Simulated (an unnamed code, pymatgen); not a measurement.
## YAlBMo: calculated diffraction lines

```
sample
1.0
    3.6310602700     0.0000000000     0.0000000000
    0.0000000000     3.4995155900     0.0000000000
    0.0000000000     0.0000000000    10.3595813300
Mo Y Al B
2 2 2 2
Direct
0.50000000 0.00000000 0.12599000
0.50000000 0.50000000 0.62599000
0.00000000 0.50000000 0.34920000
0.00000000 0.00000000 0.84920000
0.00000000 0.50000000 0.07412000
0.00000000 0.00000000 0.57412000
0.50000000 0.00000000 0.46088000
0.50000000 0.50000000 0.96088000
```

A made-up structure: cell and coordinates come from a PBE relaxation of a made-up starting structure.

Q: Which lines appear with neutrons of λ = 2.41 Å (absorption by B left out) between 0° and 90°, and how strong are they (lines of intensity 1 or more; no thermal factor)?

| 2θ (°) | d (Å) | I | hkl |
| --- | --- | --- | --- |
| 26.904 | 5.1798 | 8.9 | 002 |
| 42.624 | 3.3155 | 1.8 | 011 |
| 47.817 | 2.9733 | 36.5 | 102 |
| 55.455 | 2.5899 | 18.4 | 004 |
| 58.712 | 2.4580 | 73.5 | 013 |
| 58.966 | 2.4484 | 100.0 | 111 |
| 69.709 | 2.1085 | 33.8 | 104 |
| 72.598 | 2.0355 | 73.5 | 113 |
| 83.168 | 1.8155 | 43.8 | 200 |
| 85.045 | 1.7829 | 6.8 | 015 |
| 87.049 | 1.7498 | 42.0 | 020 |
| 88.518 | 1.7266 | 4.4 | 006 |
| 89.386 | 1.7133 | 2.7 | 202 |

The strongest lines are 111 at 58.97°, 113 at 72.60° and 013 at 58.71°. These are simulated lines (pymatgen; kinematic powder neutron diffraction, constant wavelength, bound coherent scattering lengths of natural elements, Lorentz factor 1/(sin² θ cos θ), nuclear scattering alone).

Intensity goes as |F|² × multiplicity × Lorentz factor, with F = Σ b exp(−B s²) × Σ exp 2πi(hx + ky + lz) over the elements, s = sin θ/λ (b in fm):

| hkl | s (Å⁻¹) | Mo: b·T × phase sum | Y: b·T × phase sum | Al: b·T × phase sum | B: b·T × phase sum | abs F | m | L | I |
| --- | --- | --- | --- | --- | --- | --- | --- | --- | --- |
| 111 | 0.204 | 6.71 × (-1.41-1.42i) | 7.75 × (1.17-1.62i) | 3.45 × (-1.79-0.90i) | 5.30 × (1.94-0.49i) | 28.1 | 8 | 4.7 | 100.0 |
| 200 | 0.275 | 6.71 × (2.00) | 7.75 × (2.00) | 3.45 × (2.00) | 5.30 × (2.00) | 46.4 | 2 | 3.0 | 43.8 |
| 102 | 0.168 | 6.71 × (0.02-2.00i) | 7.75 × (-0.64-1.90i) | 3.45 × (1.19+1.60i) | 5.30 × (-1.76+0.94i) | 20.2 | 4 | 6.7 | 36.5 |

For 111, |F| is 60 % of what all atoms in phase would give; for 102 it is 44 %.

What the underlying runs cost (YAlBMo), all on 4 threads of Arm Neoverse V2, shared host:

| program | run | level | atoms | k-mesh | cutoff | wall time |
| --- | --- | --- | --- | --- | --- | --- |
| pymatgen | neutron powder pattern | – | – | – | – | 1.2 s |
| unnamed code | cell relaxation | PBE | 4 | 8×8×8 | 420 eV | 29 s |

[Logs are printed without paths, hosts, clocks, repeated set-up lines and the standing remarks that a program may print on its own settings, such as how far it seeks lower states.]

[A formula made up here can match a known compound.]
